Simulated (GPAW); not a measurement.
# Screening of a field by 2H-MoSSe monolayer, part 2 of 2

Wanted: the out-of-plane polarisability of 2H-MoSSe monolayer.

GPAW 26.7.0; GPAW, PAW setups; layer in a repeated cell with vacuum, relaxation of atoms and in-plane cell (the session's first sound run).

So far, dipole along the normal (e·Å): step 2 (relaxing the atoms) -0.0508; step 3 (the slab's potential) -0.0382; step 4 (field on) -0.0922.

### 5. Field on

Level of this step: GPAW, PAW setups; slab in vacuum (GPAW).

Contents of run.py:

```python
import json
import numpy as np
from ase import Atoms
from gpaw import GPAW, PW
from gpaw.external import ConstantElectricField

slab = Atoms(
    ['Se', 'Mo', 'S'],
    positions=[
        [-0.00000, 1.87672, 9.00000],
        [-0.00000, 0.00000, 10.70435],
        [-0.00000, 1.87672, 12.23266]],
    cell=[[3.25058, -0.0, 0.0], [-1.62529, 2.81508, 0.0], [0.0, 0.0, 21.2327]],
    pbc=[True, True, False])

slab.calc = GPAW(mode=PW(400), xc='PBE', kpts={'size': (12, 12, 1), 'gamma': True},
                 occupations={'name': 'fermi-dirac', 'width': 0.05}, nbands='160%',
                 convergence={'density': 1e-05}, maxiter=200,
                 poissonsolver={'dipolelayer': 'xy'},
                 external=ConstantElectricField(-0.1, [0, 0, 1]),
                 symmetry={'tolerance': 1e-3}, txt='slab.txt')
result = {}
energy = slab.get_potential_energy()
fermi = slab.calc.get_fermi_level()
v = slab.calc.get_electrostatic_potential().mean((0, 1)) - fermi
n = slab.calc.get_pseudo_density().mean((0, 1))
L = slab.cell[2, 2]
z = np.arange(len(v)) * L / len(v)
low, high = slab.positions[:, 2].min(), slab.positions[:, 2].max()
below, above = np.interp([low - 6.8, high + 6.8], z, v)
slopes = [np.interp(x, z, np.gradient(v, z)) for x in (low - 6.8, high + 6.8)]
eps = np.array([[slab.calc.get_eigenvalues(k, s) for k in range(len(slab.calc.get_ibz_k_points()))]
                for s in range(slab.calc.get_number_of_spins())]) - fermi
top, bottom = eps[eps < 0].max(), eps[eps > 0].min()
dipole = slab.get_dipole_moment()[2]
print(f'energy {energy:.4f} eV, Fermi level {fermi:.4f} eV, dipole {dipole:.5f} e A')
print(f'potential 6.8 A off the faces, from the Fermi level: lower {below:.4f} eV, upper {above:.4f} eV')
print(f'slope of the potential there: lower {slopes[0]:.5f}, upper {slopes[1]:.5f} eV/A')
print(f'nearest levels on the mesh: {top:.4f} and {bottom:.4f} eV')
print('magnetic moment', round(slab.get_magnetic_moment(), 3))
result.update(energy=energy, fermi=fermi, dipole=dipole, below=below, above=above, slopes=slopes, edges=[top, bottom],
              z=z.tolist(), v=v.tolist(), n=n.tolist(), positions=slab.positions.tolist(),
              forces=slab.get_forces(apply_constraint=False).tolist(), moments=slab.get_magnetic_moments().tolist())
json.dump(result, open('result.json', 'w'))
```

Started as:

```
$ OMP_NUM_THREADS=1 OPENBLAS_NUM_THREADS=1 python run.py
```

Output:

```text
energy -21.1433 eV, Fermi level -0.9337 eV, dipole -0.06522 e A
potential 6.8 A off the faces, from the Fermi level: lower 4.2112 eV, upper 5.5007 eV
slope of the potential there: lower -0.00002, upper 0.00003 eV/A
nearest levels on the mesh: -0.8005 and 0.7499 eV
magnetic moment 0.0
```

Wall time 83 s (1 thread of Arm Neoverse V1, shared host); peak memory 0.34 GiB.

Numbers from this step:

| Quantity | Value |
| --- | --- |
| dipole along the normal | -0.06522 e·Å |
| levels nearest the Fermi level on the mesh | -0.8005, 0.7499 eV from the Fermi level |
| potential below the slab, the applied field's own ramp left out | 4.211 eV from the Fermi level |
| potential above the slab, the applied field's own ramp left out | 5.501 eV from the Fermi level |

The electrostatic potential energy of an electron (without an applied field's), less the Fermi level, planar mean by z:

```
z (Å)  electrostatic potential energy of an electron (without an applied field's), less the Fermi level, planar mean (eV)
  0.0                                                                                                                4.86
  0.5                                                                                                                4.21
  1.0                                                                                                                4.21
  1.5                                                                                                                4.21
  2.0                                                                                                                4.21
  2.5                                                                                                                4.21
  3.0                                                                                                                4.21
  3.5                                                                                                                4.21
  4.0                                                                                                                4.21
  4.5                                                                                                                4.21
  5.0                                                                                                                4.21
  5.5                                                                                                                4.21
  6.0                                                                                                                4.20
  6.5                                                                                                                4.18
  7.0                                                                                                                4.08
  7.5                                                                                                                3.60
  8.0                                                                                                                1.43
  8.5                                                                                                               -7.44
  9.0                                                                                                               -21.9
  9.5                                                                                                               -9.17
 10.0                                                                                                               -6.99
 10.5                                                                                                               -19.3
 11.0                                                                                                               -16.9
 11.5                                                                                                               -6.47
 12.0                                                                                                               -14.1
 12.5                                                                                                               -11.7
 13.0                                                                                                                1.12
 13.5                                                                                                                4.57
 14.0                                                                                                                5.30
 14.5                                                                                                                5.46
 15.0                                                                                                                5.49
 15.5                                                                                                                5.50
 16.0                                                                                                                5.50
 16.5                                                                                                                5.50
 17.0                                                                                                                5.50
 17.5                                                                                                                5.50
 18.0                                                                                                                5.50
 18.5                                                                                                                5.50
 19.0                                                                                                                5.50
 19.5                                                                                                                5.50
 20.0                                                                                                                5.50
 20.5                                                                                                                5.50
 21.0                                                                                                                5.27
```

The dipole is now -0.0652 e Å, against -0.038 in the run without a field.

### 6. In a field

run.py, as its differences from that of step 5:

```diff
@@ -19,3 +19,3 @@
                  poissonsolver={'dipolelayer': 'xy'},
-                 external=ConstantElectricField(-0.1, [0, 0, 1]),
+                 external=ConstantElectricField(-0.05, [0, 0, 1]),
                  symmetry={'tolerance': 1e-3}, txt='slab.txt')
```

Output:

```text
energy -21.1404 eV, Fermi level -0.9348 eV, dipole -0.05174 e A
potential 6.8 A off the faces, from the Fermi level: lower 4.3464 eV, upper 5.3695 eV
slope of the potential there: lower -0.00002, upper 0.00003 eV/A
nearest levels on the mesh: -0.7982 and 0.7483 eV
magnetic moment 0.0
```

The job ended after 83 s (1 thread; peak memory 0.34 GiB).

### 7. In a field

run.py, as its differences from that of step 6:

```diff
@@ -19,3 +19,3 @@
                  poissonsolver={'dipolelayer': 'xy'},
-                 external=ConstantElectricField(-0.05, [0, 0, 1]),
+                 external=ConstantElectricField(0.05, [0, 0, 1]),
                  symmetry={'tolerance': 1e-3}, txt='slab.txt')
```

Output:

```text
energy -21.1366 eV, Fermi level -0.9383 eV, dipole -0.02477 e A
potential 6.8 A off the faces, from the Fermi level: lower 4.6185 eV, upper 5.1082 eV
slope of the potential there: lower -0.00002, upper 0.00003 eV/A
nearest levels on the mesh: -0.7928 and 0.7460 eV
magnetic moment 0.0
```

Wall time 83 s (1 thread); peak memory 0.34 GiB.

### 8. Field on

run.py, as its differences from that of step 7:

```diff
@@ -19,3 +19,3 @@
                  poissonsolver={'dipolelayer': 'xy'},
-                 external=ConstantElectricField(0.05, [0, 0, 1]),
+                 external=ConstantElectricField(0.1, [0, 0, 1]),
                  symmetry={'tolerance': 1e-3}, txt='slab.txt')
```

Output:

```text
energy -21.1357 eV, Fermi level -0.9405 eV, dipole -0.01128 e A
potential 6.8 A off the faces, from the Fermi level: lower 4.7553 eV, upper 4.9782 eV
slope of the potential there: lower -0.00002, upper 0.00003 eV/A
nearest levels on the mesh: -0.7899 and 0.7450 eV
magnetic moment 0.0
```

Wall time 83 s (1 thread); peak memory 0.34 GiB.

Electrostatic potential energy of an electron (without an applied field's), less the Fermi level, planar mean against z:

```
z (Å)  electrostatic potential energy of an electron (without an applied field's), less the Fermi level, planar mean (eV)
    0                                                                                                                4.87
    1                                                                                                                4.76
    2                                                                                                                4.76
    3                                                                                                                4.76
    4                                                                                                                4.76
    5                                                                                                                4.75
    6                                                                                                                4.75
    7                                                                                                                4.61
    8                                                                                                                1.90
    9                                                                                                               -21.6
   10                                                                                                               -6.87
   11                                                                                                               -17.0
   12                                                                                                               -14.4
   13                                                                                                               0.680
   14                                                                                                                4.79
   15                                                                                                                4.97
   16                                                                                                                4.98
   17                                                                                                                4.98
   18                                                                                                                4.98
   19                                                                                                                4.98
   20                                                                                                                4.98
   21                                                                                                                4.94
```

The dipole is now -0.0113 e Å, against -0.038 in the run without a field.

### 9. Field on

run.py, as its differences from that of step 8:

```diff
@@ -19,3 +19,3 @@
                  poissonsolver={'dipolelayer': 'xy'},
-                 external=ConstantElectricField(0.1, [0, 0, 1]),
+                 external=ConstantElectricField(0.2, [0, 0, 1]),
                  symmetry={'tolerance': 1e-3}, txt='slab.txt')
```

Output:

```text
energy -21.1359 eV, Fermi level -0.9453 eV, dipole 0.01572 e A
potential 6.8 A off the faces, from the Fermi level: lower 5.0296 eV, upper 4.7187 eV
slope of the potential there: lower -0.00002, upper 0.00003 eV/A
nearest levels on the mesh: -0.7845 and 0.7426 eV
magnetic moment 0.0
```

Wall time 83 s (1 thread); peak memory 0.34 GiB.

The dipole is now 0.0157 e Å, against -0.038 in the run without a field.

### 10. Field on

run.py, as its differences from that of step 9:

```diff
@@ -19,3 +19,3 @@
                  poissonsolver={'dipolelayer': 'xy'},
-                 external=ConstantElectricField(0.2, [0, 0, 1]),
+                 external=ConstantElectricField(0.3, [0, 0, 1]),
                  symmetry={'tolerance': 1e-3}, txt='slab.txt')
```

Output:

```text
energy -21.1388 eV, Fermi level -0.9508 eV, dipole 0.04274 e A
potential 6.8 A off the faces, from the Fermi level: lower 5.3052 eV, upper 4.4600 eV
slope of the potential there: lower -0.00002, upper 0.00003 eV/A
nearest levels on the mesh: -0.7791 and 0.7400 eV
magnetic moment 0.0
```

The job ended after 82 s (1 thread; peak memory 0.34 GiB).

The dipole is now 0.0427 e Å, against -0.038 in the run without a field.

### 11. The series

The members are put on one axis.

This step: induced dipole against applied field (GPAW 26.7.0).

Dipole along the normal against field:

```
field (V/Å)  dipole along the normal (e·Å)
     -0.200                        -0.0922
     -0.100                        -0.0652
     -0.050                        -0.0517
      0.000                        -0.0382
      0.050                        -0.0248
      0.100                        -0.0113
      0.200                         0.0157
      0.300                         0.0427
```

### 12. A changed run

One more run, with changed settings.

This step: GPAW, PAW setups; slab in vacuum (GPAW 26.7.0).

run.py, as its differences from that of step 10:

```diff
@@ -4,3 +4,2 @@
 from gpaw import GPAW, PW
-from gpaw.external import ConstantElectricField
 
@@ -15,7 +14,6 @@
 
-slab.calc = GPAW(mode=PW(400), xc='PBE', kpts={'size': (12, 12, 1), 'gamma': True},
+slab.calc = GPAW(mode=PW(400), xc='PBE', kpts={'size': (1, 1, 1), 'gamma': True},
                  occupations={'name': 'fermi-dirac', 'width': 0.05}, nbands='160%',
-                 convergence={'density': 1e-05}, maxiter=200,
+                 convergence={'density': 1e-05}, maxiter=100,
                  poissonsolver={'dipolelayer': 'xy'},
-                 external=ConstantElectricField(0.3, [0, 0, 1]),
                  symmetry={'tolerance': 1e-3}, txt='slab.txt')
```

Output:

```text
energy -12.8840 eV, Fermi level -0.7943 eV, dipole -0.05596 e A
potential 6.8 A off the faces, from the Fermi level: lower 4.6808 eV, upper 5.7895 eV
slope of the potential there: lower -0.00002, upper 0.00004 eV/A
nearest levels on the mesh: -1.0990 and 1.1298 eV
magnetic moment 0.0
```

It took 3.6 s on 1 thread; peak memory 0.15 GiB.

The run finished. A setting was moved off its sound value on purpose, so it serves as a test and not as the result.

The fault put into the input: one k-point (kpts = [1, 1]).

Side by side:

```
                     quantity   this run  sound run  difference
dipole along the normal (e·Å)  -0.055963  -0.038151     -0.0178
     upper work function (eV)     5.7895     5.2390       0.551
     lower work function (eV)     4.6808     4.4825       0.198
 upper ionisation energy (eV)     6.8885     6.0342       0.854
```

One result that differs is the dipole along the normal, -0.0560 e·Å against -0.0382 e·Å.

### 13. Outcome

* work function, upper and lower face (Fermi level placed in the gap by the smearing): 5.239 and 4.483 eV
* ionisation energy from the upper face (highest filled level on the mesh): 6.03 eV
* electron affinity from the upper face (lowest empty Kohn-Sham level on the mesh): 4.49 eV
* dipole along the normal: -0.0382 e Å
* induced dipole per field: 0.270 e Å per V/Å
* out-of-plane polarisability per area, α/(ε0 A): 5.34 Å

What this shows: The field induces 0.270 e Å per V/Å, a polarisable thickness α/(ε0 A) of 5.34 Å beside 3.23 Å between the outermost nuclei. A perfect conductor would give the distance between its two image planes; a dielectric of thickness t gives t(1 - 1/ε). The two faces differ by 0.76 eV, the step that the slab's dipole makes (e p/(ε0 A) gives 0.75 eV), so the dipole layer is needed. The levels nearest the Fermi level on the mesh lie 1.54 eV apart, so the slab is gapped there: the smearing puts the Fermi level inside the gap, and from either face the ionisation energy is the work function plus 0.80 eV. Both are Kohn-Sham levels on the mesh, and semilocal gaps are too small, so the affinity tends to come out too large and the ionisation energy too small. The induced dipole is linear in the field over this range. The relaxation of atoms and cell ran in a fully periodic cell without the dipole layer, so the atoms of this polar layer felt a small spurious field. The layer's cell and atoms come from the relaxation; spin-orbit coupling and temperature are left out.

[Logs are printed without paths, hosts, clocks, repeated set-up lines and the standing remarks that a program may print on its own settings, such as how far it seeks lower states.]

[Hosts, paths, dates, database ids (printed as entryN), source tags and the programs' standing remarks are cut or masked in the printed files.]
